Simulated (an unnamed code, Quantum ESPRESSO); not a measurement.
# CaSb: heat capacity C_V against temperature, fitted and tested on a withheld row

The structure was built from a prototype and need not be the compound's stable phase.

System: CaSb, 1 Ca and 1 Sb in the cell, space group Pm-3m. Cell as run: a = 3.879, b = 3.879, c = 3.879 Å, angles 90.0, 90.0, 90.0°, 2 atoms.

Method: DFT PBE, scalar-relativistic, plane waves, SPMS norm-conserving pseudopotentials (Quantum ESPRESSO 7.5). Settings shared by all rows: cutoff 60 Ry, 8×8×8 k-mesh, Methfessel-Paxton occupations, smearing width 0.02 Ry, 2×2×2 q-mesh, acoustic sum rule “simple”, DOS mesh 12×12×12. These are harmonic frequencies at zero temperature: anharmonic shifts and linewidths and thermal expansion are left out. Spin-orbit coupling is left out, which can matter for the heavy elements here. The runs are without spin polarisation, although the cell has an odd electron count or an open d or f shell, so a magnetic state was not tested. The q mesh stands for a supercell only 7.8 Å across, so branches between the solved wavevectors are rough.

Harmonic thermodynamic functions per atom, summed over the density of states scaled to three modes an atom; melting is ignored.

Results; the value marked ? is withheld:

```
temperature (K)  heat capacity C_V (J/mol-atom/K)
              0                              0.00
             50                             12.88
            100                             20.47
            200                             23.68
            300                                 ?
            400                             24.62
            500                             24.73
            600                             24.80
            700                             24.84
            800                             24.86
            900                             24.88
           1000                             24.89
```

Q: Choose a law, fit it, and give the withheld heat capacity C_V (temperature = 300 K).

**Law.** At high temperature the harmonic heat capacity approaches 3R as C_V = 3R (1 − Θ²/20T² + b/T⁴), a parabola in 1/T², with Θ the second-moment Debye temperature. Only rows above 0.85 × 3R are used. In symbols, C_V = c0 + c1 w + c2 w², w = 10⁴/T², with heat capacity C_V in J/mol-atom/K.

**Fit.** Least squares on 8 rows gives c0 = 24.9437, c1 = -5.2579 and c2 = 0.81234.

```
temperature (K)         w  computed     fit  computed − fit
            200      0.25     23.68  23.680           0.000
            400    0.0625     24.62  24.618           0.002
            500      0.04     24.73  24.735          -0.005
            600  0.027778     24.80  24.798           0.002
            700  0.020408     24.84  24.837           0.003
            800  0.015625     24.86  24.862          -0.002
            900  0.012346     24.88  24.879           0.001
           1000      0.01     24.89  24.891          -0.001
```

The intercept, 24.94, stands against 3R = 24.94 J/(mol K). From the linear term, Θ = √(−20 × 10⁴ c1 / c0) = 205 K.

**Prediction.** At temperature = 300 K, w = 0.11111, so the law predicts 24.370 J/mol-atom/K. The computed value is 24.37 J/mol-atom/K, within one unit of its last digit of the prediction. The row lies between fitted rows, so this is an interpolation. The miss is of the size of the rounding of the printed values.

Wall times in the study that this comes from, which may hold more runs than are used here (PBE, CaSb, 2 atoms, k-mesh 8×8×8, cutoff 60 Ry), on shared hosts:

| program | run | q-mesh | hardware | wall time |
| --- | --- | --- | --- | --- |
| Quantum ESPRESSO's pw.x | SCF | – | 4 MPI ranks of Arm Neoverse V1 | 11 s |
| Quantum ESPRESSO's ph.x | phonons by linear response | 2×2×2 | 4 MPI ranks of Arm Neoverse V1 | 14 min |
| Quantum ESPRESSO's matdyn.x | phonon density of states | 2×2×2 | 1 thread of Arm Neoverse V1 | 2.9 s |

Each time is that of one step. Some steps read the files of earlier runs, which need not all be listed here.

[Host names and launcher messages were left out of these logs when they were recorded.]

[Logs are printed without paths, hosts, clocks, repeated set-up lines and the standing remarks that a program may print on its own settings, such as how far it seeks lower states.]

[Hosts, paths, dates, database ids (printed as entryN), source tags and the programs' standing remarks are cut or masked in the printed files.]
